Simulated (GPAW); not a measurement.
## graphene, current along armchair, 3 cells wide; one C replaced by N: current against bias, fitted and tested on a withheld row

System: graphene, current along armchair, 3 cells wide; one C replaced by N, 95 C and 1 N in the cell. Cell as run: a = 7.380, b = 12.000, c = 34.087 Å, angles 90.0, 90.0, 90.0°, 96 atoms. From the study “The basis that the transmission of graphene, current along armchair, 3 cells wide; one C replaced by N needs”.

Method: GPAW LCAO, PAW setups; Landauer transmission from Green's functions with principal layers (ASE), zero bias; GPAW LCAO, PAW setups; Landauer transmission from Green's functions with principal layers (ASE), zero bias (GPAW 26.7.0). Settings shared by all rows: szp(dzp) basis, PBE, grid spacing 0.18 Å, smearing width 0.1 eV, energies (-1.5, 1.5, 0.075) eV, broadening 0.001 eV, 6×1×2 SCF mesh, 8 k-points along the leads, period 8.52169 Å, temperature 300 K, repeats 2. The geometry was built from estimated bond lengths and not relaxed, so the numbers describe this model structure. The run had no spin polarisation, so a magnetic state, which chains and small molecules with open shells often have, wasn't tested. The currents use the zero-bias T(E) throughout, which holds only while the bias is small against the distance to the nearest feature.

Current through one cell, from the zero-bias transmission. not self-consistent under bias; the bias window is split evenly.

Computed values, one withheld:

```
bias (V)  current (μA)
     0.1        0.8791
     0.2         1.772
     0.5         5.294
       1             ?
     1.5         28.27
       2          47.6
```

Q: Fit the rows given and predict the current at bias = 1 V.

**Law.** With a transmission fixed at zero bias and a window split evenly, the current is odd in the bias: the first term is the conductance and the next ones follow the change of the transmission across the window. In symbols, I = c1 V + c3 V³ + c5 V⁵, with current in μA.

**Fit.** Least squares on 5 rows gives c1 = 9.2093, c3 = 5.1036 and c5 = -0.36401.

```
bias (V)  computed    fit  computed − fit
     0.1    0.8791  0.926          -0.047
     0.2     1.772  1.883           -0.11
     0.5     5.294  5.231           0.063
     1.5     28.27  28.27         -0.0044
       2      47.6   47.6          9.2e-4
```

In this fit the linear term is a conductance of 0.119 G₀ (G₀ = 77.48 μS).

**Prediction.** At bias = 1 V the law predicts 13.95 μA. The computed value is 14.24 μA, 0.29 above the prediction (2.1 % of it). The row lies between fitted rows, so this is an interpolation.

Cost of the run (GPAW, transmission, PBE, LCAO, C95N, 96 atoms, k-mesh 6×1×2, basis szp(dzp), transverse mesh 15×1): 26 min of wall time on 1 thread of Arm Neoverse V1, shared host.

[Logs are printed without paths, hosts, clocks, repeated set-up lines and the standing remarks that a program may print on its own settings, such as how far it seeks lower states.]

[Hosts, paths, dates, database ids (printed as entryN), source tags and the programs' standing remarks are cut or masked in the printed files.]
